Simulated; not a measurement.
**The MoGe2N4 monolayer between two gates**

Aim: charge, voltage and capacitance of the MoGe2N4 monolayer in a field-effect set-up.

Main program and level: unnamed code; plane-wave DFT, PBE-D3(BJ), built-in PAW, in the first sound run; inputs show where later runs differ.

## Step 1: The starting structure

The cell holds 7 atoms: 4 N, 2 Ge and 1 Mo. Cell: a = 3.020 Å, b = 3.020 Å, c = 45.209 Å, α = 90.0°, β = 90.0°, γ = 120.0°. Vacuum lies along c.

Coordinates:

```cif
data_structure
_symmetry_space_group_name_H-M 'P 1'
_symmetry_Int_Tables_number 1
_cell_length_a 3.0200
_cell_length_b 3.0200
_cell_length_c 45.2091
_cell_angle_alpha 90.000
_cell_angle_beta 90.000
_cell_angle_gamma 120.000
_cell_volume 357.08
loop_
_atom_site_label
_atom_site_type_symbol
_atom_site_fract_x
_atom_site_fract_y
_atom_site_fract_z
_atom_site_occupancy
N1 N 0.00000 0.00000 0.42138 1
Ge2 Ge 0.33333 0.66667 0.43438 1
N3 N 0.33333 0.66667 0.47508 1
Mo4 Mo 0.00000 0.00000 0.50000 1
N5 N 0.33333 0.66667 0.52492 1
Ge6 Ge 0.33333 0.66667 0.56562 1
N7 N 0.00000 0.00000 0.57862 1
```

## Step 2: Relaxing the slab

The starting cell is a guess, so the in-plane lattice and the atoms are relaxed first, with the slab cut off from its images along the normal.

input.yaml

```yaml
crystal:
  lattice:
    - [3.02, 0.0, 0.0]
    - [-1.51, 2.6153967194, 0.0]
    - [0.0, 0.0, 45.209096681]
  atoms:
    - { symbol: "N", position: [0.0, 0.0, 0.4213753735] }
    - { symbol: Ge, position: [0.3333333333, 0.6666666667, 0.4343763881] }
    - { symbol: "N", position: [0.3333333333, 0.6666666667, 0.4750761617] }
    - { symbol: Mo, position: [0.0, 0.0, 0.5] }
    - { symbol: "N", position: [0.3333333333, 0.6666666667, 0.5249238383] }
    - { symbol: Ge, position: [0.3333333333, 0.6666666667, 0.5656236119] }
    - { symbol: "N", position: [0.0, 0.0, 0.5786246265] }
  periodic: [true, true, false]
kpoints:
  mp_grid: { grid: [12, 12, 1] }
hamiltonian:
  xc: pbe
  dispersion: d3bj
scf:
  occupations: { method: fermi_dirac, width: 0.05 }
  convergence: { dr2_threshold: 1.0e-09 }
relax:
  f_tol: 0.004
  max_steps: 90
  cell: {}
output:
  write_potential: true
  write_density: true
  volumetric_format: npy
```

Run with:

```console
$ dft run input.yaml --threads 4 --pin off --max-ram 16384MiB --backend cpu --events-out ev --progress --plain --runs-dir out
```

Numbers of over 12 decimals in the logs are rounded to 6 here.

The program printed:

```text
Warning: relax.cell: scf.convergence.dr2_threshold = 1e-9 eV is looser than the 2.39135404493e-10 eV advised for a relaxation that steers and ends on the stress (1e-10 eV for each atom of the cell: 7, times the square of relax.cell.stress_2d_tol = 0.05 N/m over 17.1 Å (the atoms' height at the walk's start and 5 Å past either face), 2.922e-2 GPa, over a crystal's default 0.05). What an SCF threshold leaves in a stress goes as its square root, and in the free energy as the threshold itself, and one threshold admits the most on a small cell: [figures from the program's tests cut] Set scf.convergence.dr2_threshold to 2.39135404493e-10 eV or tighter. [rest of the remark cut]
Engine: dft, x86_64-unknown-linux-gnu
Pseudopotentials: kind: paw
Pseudopotential: N, paw, valence charge 5, recommended cutoff 420 eV (normal), N.paw
Pseudopotential: Ge, paw, valence charge 14, recommended cutoff 420 eV (normal), Ge.paw
Pseudopotential: Mo, paw, valence charge 14, recommended cutoff 420 eV (normal), Mo.paw
Functional definition: PBE
  parameter kappa = 0.804
  parameter beta = 0.066725
  exchange = pbe_x(kappa = kappa, mu = beta*pi^2/3)
  correlation = pbe_c(beta = beta)
Crystal: 7 atoms, lattice volume = 357.084 Å³
Basis set: ecut = 420 eV, 6859 PW (Γ), exchange–correlation on 48×48×640 points (8 copies of the dense FFT grid, shifted against one another)
Bands: 38, of which v1, the nominal top of the filled ones, is band 31 counted from 1 (30 counted from 0)
Symmetry: 12 space group operations
Space group: P-6m2 (ITA 187), of the structure as read, at distance tolerance 7.1e-5 Å
k-points: 19 of 144 (time reversal used)
Non-local potential: N, projectors of the file, l = 0: 2, l = 1: 2, l = 2: 1
Non-local potential: Ge, projectors of the file, l = 0: 2, l = 1: 2, l = 2: 3, l = 3: 1
Non-local potential: Mo, projectors of the file, l = 0: 3, l = 1: 2, l = 2: 2, l = 3: 1
PAW form: soft (Blöchl's): semilocal exchange-correlation on the pseudo side does not see the compensation charge
PAW one-centre angular grid: N, 110 points (default); XC on 64 Gauss nodes
PAW one-centre angular grid: Ge, 590 points (default); XC on 64 Gauss nodes
PAW one-centre angular grid: Mo, 590 points (default); XC on 64 Gauss nodes
Initial density: superposition of atomic densities (neutral atoms: chi_scale 0, normalization atom), corrected by the library's trained network
Initial wavefunctions: pseudopotential atomic-orbital guess
Functional: x = pbe(κ = 0.804, μ = 0.219515), c = pbe(β = 0.066725)
SCF iter   1: F=—  HF=-15084.774213 eV  |F-HF|=—  |Δ(HF+E_count)|=         —  Δρ=3.19e-3  dr2=3.76e-2  ethr=1.77e-3  ⟨swp⟩=13.0  Hψ=4846  notcnv=0  defer=3
preconditioner: auto → Resta (q_TF=auto, 2.038 Å⁻¹)  ε∞=1.6  [insulator: Δε(μ)=0.577 eV  Ē_g=17.966 eV  σ=0.050 eV  W_gap=0.99  n_scr=28 (ndim 8)  ℏωp=14.4 eV  f_vac=0.772  D(μ)=0.01/eV (n_scr^D=0)  ε∞_Penn≈1.6  vacuum switching on, ρ_ref=2.3e-2 e/Å³]
SCF iter   2: F=—  HF=-15084.779209 eV  |F-HF|=—  |Δ(HF+E_count)|=   5.00e-3  Δρ=2.33e-3  dr2=2.99e-2  ethr=6.07e-5  ⟨swp⟩=3.9  Hψ=2167  notcnv=0  defer=31
SCF iter   3: F=—  HF=-15084.775254 eV  |F-HF|=—  |Δ(HF+E_count)|=   3.96e-3  Δρ=1.17e-3  dr2=1.91e-3  ethr=4.82e-5  ⟨swp⟩=2.9  Hψ=1206  notcnv=0  defer=31
SCF iter   4: F=—  HF=-15084.776709 eV  |F-HF|=—  |Δ(HF+E_count)|=   1.46e-3  Δρ=3.52e-4  dr2=1.80e-4  ethr=3.08e-6  ⟨swp⟩=3.8  Hψ=1734  notcnv=0  defer=31
SCF iter   5: F=—  HF=-15084.776858 eV  |F-HF|=—  |Δ(HF+E_count)|=   1.49e-4  Δρ=1.18e-4  dr2=4.51e-5  ethr=2.90e-7  ⟨swp⟩=3.5  Hψ=1796  notcnv=0  defer=31
SCF iter   6: F=—  HF=-15084.776921 eV  |F-HF|=—  |Δ(HF+E_count)|=   6.29e-5  Δρ=4.01e-5  dr2=4.49e-6  ethr=7.28e-8  ⟨swp⟩=2.9  Hψ=1240  notcnv=0  defer=31
SCF iter   7: F=—  HF=-15084.776991 eV  |F-HF|=—  |Δ(HF+E_count)|=   7.04e-5  Δρ=1.58e-5  dr2=4.23e-7  ethr=7.24e-9  ⟨swp⟩=3.2  Hψ=1476  notcnv=0  defer=31
SCF iter   8: F=—  HF=-15084.776992 eV  |F-HF|=—  |Δ(HF+E_count)|=   3.81e-7  Δρ=4.36e-6  dr2=3.63e-8  ethr=6.82e-10  ⟨swp⟩=4.0  Hψ=1709  notcnv=0  defer=31
SCF iter   9: F=—  HF=-15084.776992 eV  |F-HF|=—  |Δ(HF+E_count)|=   5.94e-8  Δρ=1.13e-6  dr2=2.08e-9  ethr=5.86e-11  ⟨swp⟩=3.3  Hψ=1527  notcnv=0  defer=31
SCF iter  10: F=-15084.776992 eV  HF=-15084.776992 eV  |F-HF|=6.22e-10  |Δ(HF+E_count)|=   1.30e-8  Δρ=2.99e-7  dr2=1.53e-10  ethr=1.61e-12  ⟨swp⟩=13.3  Hψ=6132  notcnv=0
SCF 1 converged in 10 iterations: F = -15084.776992 eV  dr2 = 1.53e-10
  greatest PAW one-centre occupation: 0.999 electrons in one spin orbital (limit 2), on the Ge atom at site 5 (counted from 0), in its partial waves of l = 2
relax step   1: F+E_penalty+E_count = -15084.77699174 eV  Δ(F+E_penalty+E_count) = +0.000e0 eV  max|allowed force component| = 1.458e0 eV/Å  Δτ_max = 0.0000 Å  P = +0.391 N/m  Ω = 357.084 Å³  fix = [c, alpha, beta]  reactions: c +0.000 N/m  (10 SCF iters, accepted)
Crystal: 7 atoms, lattice volume = 348.067 Å³
Basis set: ecut = 420 eV, 6631 PW (Γ), exchange–correlation on 48×48×640 points (8 copies of the dense FFT grid, shifted against one another)
Initial density: handed on by an earlier stage of this run
Initial wavefunctions: those handed on with the density
iter 1 solved again at ethr=7.91e-4 eV; its pass at ethr=3.10e-3 eV (dr2=4.90e-1 eV) is discarded
SCF iter   1: F=—  HF=-15085.136787 eV  |F-HF|=—  |Δ(HF+E_count)|=         —  Δρ=1.57e-2  dr2=4.92e-1  ethr=7.91e-4  ⟨swp⟩=2.3  Hψ=5602  notcnv=0
preconditioner: auto → Resta (q_TF=auto, 2.047 Å⁻¹)  ε∞=1.7  [insulator: Δε(μ)=1.566 eV  Ē_g=17.820 eV  σ=0.050 eV  W_gap=1.00  n_scr=28 (ndim 8)  ℏωp=14.6 eV  f_vac=0.762  D(μ)=0.00/eV (n_scr^D=0)  ε∞_Penn≈1.7  vacuum switching on, ρ_ref=2.3e-2 e/Å³]
SCF iter   2: F=—  HF=-15085.043468 eV  |F-HF|=—  |Δ(HF+E_count)|=   9.33e-2  Δρ=7.60e-3  dr2=1.58e-1  ethr=7.91e-4  ⟨swp⟩=3.9  Hψ=1516  notcnv=0  defer=3
SCF iter   3: F=—  HF=-15085.053254 eV  |F-HF|=—  |Δ(HF+E_count)|=   9.79e-3  Δρ=5.96e-3  dr2=2.16e-1  ethr=2.54e-4  ⟨swp⟩=4.9  Hψ=1629  notcnv=0  defer=34
SCF iter   4: F=—  HF=-15085.023537 eV  |F-HF|=—  |Δ(HF+E_count)|=   2.97e-2  Δρ=1.32e-3  dr2=2.32e-3  ethr=2.54e-4  ⟨swp⟩=3.7  Hψ=1250  notcnv=0  defer=34
SCF iter   5: F=—  HF=-15085.024357 eV  |F-HF|=—  |Δ(HF+E_count)|=   8.20e-4  Δρ=3.13e-4  dr2=2.14e-4  ethr=3.74e-6  ⟨swp⟩=3.2  Hψ=1669  notcnv=0  defer=34
SCF iter   6: F=—  HF=-15085.024375 eV  |F-HF|=—  |Δ(HF+E_count)|=   1.87e-5  Δρ=1.51e-4  dr2=1.14e-4  ethr=3.45e-7  ⟨swp⟩=3.6  Hψ=1674  notcnv=0  defer=34
SCF iter   7: F=—  HF=-15085.024339 eV  |F-HF|=—  |Δ(HF+E_count)|=   3.62e-5  Δρ=4.87e-5  dr2=9.66e-6  ethr=1.84e-7  ⟨swp⟩=3.6  Hψ=1643  notcnv=0  defer=34
[...]
SCF iter   9: F=—  HF=-15085.048080 eV  |F-HF|=—  |Δ(HF+E_count)|=   1.68e-8  Δρ=6.99e-7  dr2=1.18e-9  ethr=4.77e-11  ⟨swp⟩=3.8  Hψ=1704  notcnv=0  defer=1
SCF iter  10: F=-15085.048080 eV  HF=-15085.048080 eV  |F-HF|=9.46e-11  |Δ(HF+E_count)|=  4.91e-10  Δρ=1.71e-7  dr2=8.18e-11  ethr=1.61e-12  ⟨swp⟩=12.2  Hψ=5934  notcnv=0
SCF 3 converged in 10 iterations: F = -15085.048080 eV  dr2 = 8.18e-11
relax step   3: F+E_penalty+E_count = -15085.04808004 eV  Δ(F+E_penalty+E_count) = -2.366e-2 eV  max|allowed force component| = 2.703e-1 eV/Å  Δτ_max = 0.0328 Å  P = +0.845 N/m  Ω = 350.876 Å³  energy of the carried Pulay correction = +4.130e-3 eV  fix = [c, alpha, beta]  reactions: c +0.000 N/m  (10 SCF iters, accepted)
[...]
relax step   4: F+E_penalty+E_count = -15085.05032688 eV  Δ(F+E_penalty+E_count) = -2.247e-3 eV  max|allowed force component| = 1.060e-1 eV/Å  Δτ_max = 0.0193 Å  P = +0.049 N/m  Ω = 351.505 Å³  energy of the carried Pulay correction = +3.709e-3 eV  fix = [c, alpha, beta]  reactions: c +0.000 N/m  (10 SCF iters, accepted)
[...]
relax step   5: F+E_penalty+E_count = -15085.05054274 eV  Δ(F+E_penalty+E_count) = -2.159e-4 eV  max|allowed force component| = 2.337e-2 eV/Å  Δτ_max = 0.0092 Å  P = -0.378 N/m  Ω = 352.107 Å³  energy of the carried Pulay correction = +3.306e-3 eV  fix = [c, alpha, beta]  reactions: c -0.000 N/m  (9 SCF iters, accepted)
[...]
relax step   6: F+E_penalty+E_count = -15085.05092649 eV  Δ(F+E_penalty+E_count) = -3.837e-4 eV  max|allowed force component| = 1.116e-3 eV/Å  Δτ_max = 0.0006 Å  P = -0.010 N/m  Ω = 351.713 Å³  energy of the carried Pulay correction = +3.569e-3 eV  fix = [c, alpha, beta]  reactions: c -0.000 N/m  (7 SCF iters, accepted)
[...]
relax step   7: F+E_penalty+E_count = -15085.04765125 eV  Δ(F+E_penalty+E_count) = +3.275e-3 eV  max|allowed force component| = 1.096e-3 eV/Å  Δτ_max = 0.0000 Å  P = -0.084 N/m  Ω = 351.713 Å³  fix = [c, alpha, beta]  reactions: c -0.000 N/m  stress off target by 8.43e-2 N/m on what of the cell is left free  SCF on the basis re-selected at this cell (its energy is not comparable with the rows above)  (6 SCF iters)
[...]
relax step   8: F+E_penalty+E_count = -15085.04772345 eV  Δ(F+E_penalty+E_count) = -7.220e-5 eV  max|allowed force component| = 1.887e-4 eV/Å  Δτ_max = 0.0002 Å  P = +0.000 N/m  Ω = 351.615 Å³  energy of the carried Pulay correction = +6.642e-5 eV  fix = [c, alpha, beta]  reactions: c +0.000 N/m  (6 SCF iters, accepted)
iter 1 solved again at ethr=7.41e-8 eV; its pass at ethr=3.10e-3 eV (dr2=4.60e-5 eV) is discarded
SCF iter   1: F=—  HF=-15085.047513 eV  |F-HF|=—  |Δ(HF+E_count)|=         —  Δρ=1.59e-6  dr2=2.93e-9  ethr=7.41e-8  ⟨swp⟩=7.4  Hψ=9257  notcnv=0
eigensolver tolerance schedule: the retry pair's looser diagonalisation over-reported the residual by 15680.38 of it (diagonalisation noise at 0.60 of the residual, at the tolerance the schedule requests for it); recorded, not acted on — ethr = c·dr2/N_el stays at c = 1.0e-1
SCF iter   2: F=—  HF=-15085.047610 eV  |F-HF|=—  |Δ(HF+E_count)|=   9.68e-5  Δρ=9.34e-7  dr2=6.75e-9  ethr=4.73e-12  ⟨swp⟩=6.8  Hψ=3265  notcnv=0
SCF iter   3: F=-15085.047610 eV  HF=-15085.047610 eV  |F-HF|=7.46e-11  |Δ(HF+E_count)|=  5.07e-10  Δρ=5.92e-7  dr2=4.43e-10  ethr=1.61e-12  ⟨swp⟩=18.0  Hψ=7191  notcnv=0
SCF 9 converged in 3 iterations: F = -15085.047610 eV  dr2 = 4.43e-10
relax step   9: F+E_penalty+E_count = -15085.04760966 eV  Δ(F+E_penalty+E_count) = +1.138e-4 eV  max|allowed force component| = 1.731e-4 eV/Å  Δτ_max = 0.0000 Å  P = -0.001 N/m  Ω = 351.615 Å³  fix = [c, alpha, beta]  reactions: c -0.000 N/m  stress off target by 1.11e-3 N/m on what of the cell is left free  SCF on the basis re-selected at this cell (its energy is not comparable with the rows above)  (3 SCF iters)
basis re-selected at this cell: Δ(F+E_penalty+E_count) = +1.138e-4 eV, ΔP = -0.001 N/m vs the last step (what re-selecting the basis moved, of the pressure what is left beyond the Pulay correction that the steps carried, after the strain that the cell walked since its last selection, with what the two solves' SCF thresholds leave and, on support functions, any second-order correction that the steps lacked; it is no m [...]
WARN: The output density's exchange-correlation potential varies sharply where the density is thin. Do not read a vacuum level from v_tot or v_xc, or from such a field of the output density. On a cell that repeats whose density bears no net charge and no dipole along the vacuum's axis use v_es (v_loc + v_h of the components); under efield.dipole_correction with no amplitude use v_es + v_field, which holds any externa [...]
SCF converged after 3 iterations
Free energy (F): -15085.047610 eV
Harris-Foulkes:  -15085.047610 eV  (|F-HF|=7.46e-11)
Internal energy: -15085.047609 eV  (E = F + TS)
E sigma→0 (E₀):  -15085.047610 eV
Entropy (-TS):   -0.000000 eV (-0.000 meV/atom)
Fermi energy:    -5.028861 eV
--- Per-component energies (eV) ---
  E_band       = -1439.491871
  E_kinetic    = 1187.305273
  E_local      = -375377.941318  (includes V_loc(G=0)·N_el)
  E_nonlocal   = 1170.743635
  E_hartree    = 186551.204000
  E_xc         = -574.587724
  E_vxc        = -663.729768  (∫ρ·V_xc dr)
  E_paw        = -7757.290705  (= ΣΔE_a)
  E_vpaw       = -858.279115  (= ΣTr[D̂ρ^β])
  E_aug_tail   = 0.001083  (compensation charges beyond the density's cutoff)
  E_ewald      = 179717.227981
  E_disp       = -1.709835  (pairwise vdW)
  E_smearing   = -0.000000  (= −TS)
  E_closure    = -0.000000  (closes the sum)
  Σ components = -15085.047610   (vs F -15085.047610, Δ=0.00e0)
--- Forces (eV/Å), atoms counted from 1 ---
  atom   1  N     -0.00000000    -0.00000000    -0.00003771
  atom   2  Ge     0.00000000     0.00000000     0.00017309
  atom   3  N     -0.00000000    -0.00000000    -0.00010518
  atom   4  Mo    -0.00000000    -0.00000000    -0.00000000
  atom   5  N     -0.00000000    -0.00000000     0.00010518
  atom   6  Ge     0.00000000     0.00000000    -0.00017309
  atom   7  N     -0.00000000    -0.00000000     0.00003771
  max |Σ_I F_I| component: 1.26e-15 eV/Å
--- 2D stress c σ (N/m, compression-positive) ---
       -0.001111      -0.000000      -0.000000
       -0.000000      -0.001111       0.000000
        0.000000       0.000000       0.000000
  P = ½ c Tr σ = -0.0011 N/m
--- Band table (eV; the first three rows and the last of 19) ---
  k-point 0: bands = [... 27 lower, -8.1502, -8.1502, -7.5067, -5.7251, -3.4140, -3.3110, -2.8214, -2.8214, ... 3 higher]
  k-point 1: bands = [... 27 lower, -8.3992, -8.2735, -7.3661, -5.6739, -3.5205, -3.3115, -2.8087, -2.6348, ... 3 higher]
  k-point 2: bands = [... 27 lower, -8.6269, -8.5887, -7.4085, -5.9883, -3.5512, -3.2618, -2.9154, -2.1725, ... 3 higher]
  k-point 18: bands = [... 27 lower, -9.3205, -7.9143, -7.3696, -6.2574, -4.4422, -2.4002, -2.1035, -1.6448, ... 3 higher]
  the weakly bound empty levels are not read free of the cell's end (no_gap_told)
--- Relaxed structure (7 steps of the walk, 7 accepted, 2 SCFs on fresh bases) ---
  F+E_penalty+E_count = -15085.04760966 eV   max|allowed force component| = 1.731e-4 eV/Å   (the final SCF, on the basis selected at the relaxed cell)
  cell:  # Å, volume = 351.6148 Å³
    - [2.996783, 0.0, 0.0]
    - [-1.498392, 2.595290, 0.0]
    - [0.0, 0.0, 45.209096681]
  atoms:
    - { symbol: N, position: [1.0573552618554996e-17, -5.1357255561990634e-17, 0.417551] }
    - { symbol: Ge, position: [0.333333, 0.666667, 0.431663] }
    - { symbol: N, position: [0.333333, 0.666667, 0.473145] }
    - { symbol: Mo, position: [1.0573552618554987e-17, -5.135725556199064e-17, 0.500000] }
    - { symbol: N, position: [0.333333, 0.666667, 0.526855] }
    - { symbol: Ge, position: [0.333333, 0.666667, 0.568337] }
    - { symbol: N, position: [1.0573552618554996e-17, -5.1357255561990634e-17, 0.582449] }
```

It took 64 s on 4 threads of Intel Xeon Platinum 8259CL at 2.50GHz (Skylake/Cascade Lake), shared host; peak memory 0.89 GiB; 4.1 min of CPU time.

Step by step:

```
step  energy less that of the first step (eV)  largest force component (eV/Å)  volume (Å³)
   1                                   0.0000                          1.4578       357.08
   2                                  -0.2474                          0.7994       348.07
   3                                  -0.2711                          0.2703       350.88
   4                                  -0.2733                          0.1060       351.51
   5                                  -0.2736                          0.0234       352.11
   6                                  -0.2739                          0.0011       351.71
  7*                                  -0.2707                          0.0011       351.71
   8                                  -0.2707                          0.0002       351.61
  9*                                  -0.2706                          0.0002       351.61
```

Relaxation steps marked * repeat the geometry before them on a plane-wave basis chosen anew for their cell, so energy and pressure can jump there.

Forces are held to the 12 operations that the run works with; a distortion that breaks them can't arise in this run.

```
cell as run  before  after  change
      a (Å)   3.020  2.997  -0.8 %
      b (Å)   3.020  2.997  -0.8 %
```

The atoms that moved most (Å, along periodic axes as changes of fractional coordinates times the final cell, across vacuum about the mean position):

```
atom     dx     dy      dz  length
  N7  0.000  0.000   0.173   0.173
  N1  0.000  0.000  -0.173   0.173
 Ge6  0.000  0.000   0.123   0.123
 Ge2  0.000  0.000  -0.123   0.123
  N5  0.000  0.000   0.087   0.087
  N3  0.000  0.000  -0.087   0.087
```

Final coordinates:

```xyz
7
Lattice="2.9968 0.0000 0.0000 -1.4984 2.5953 0.0000 0.0000 0.0000 45.2091" Properties=species:S:1:pos:R:3
N     0.0000    0.0000   18.8771
Ge    0.0000    1.7302   19.5151
N     0.0000    1.7302   21.3904
Mo    0.0000    0.0000   22.6045
N     0.0000    1.7302   23.8187
Ge    0.0000    1.7302   25.6940
N     0.0000    0.0000   26.3320
```

The lattice constant a goes from 3.020 to 2.997 Å.

(Continued in part 2 of 4.)

[Logs are printed without paths, hosts, clocks, repeated set-up lines and the standing remarks that a program may print on its own settings, such as how far it seeks lower states.]

[Hosts, paths, dates, database ids (printed as entryN), source tags and the programs' standing remarks are cut or masked in the printed files.]

[Maps of the electrostatic potential energy from the program leave out the sawtooth potential of an applied field or a dipole correction, so their vacuum need not be flat; planar profiles and work functions include it.]
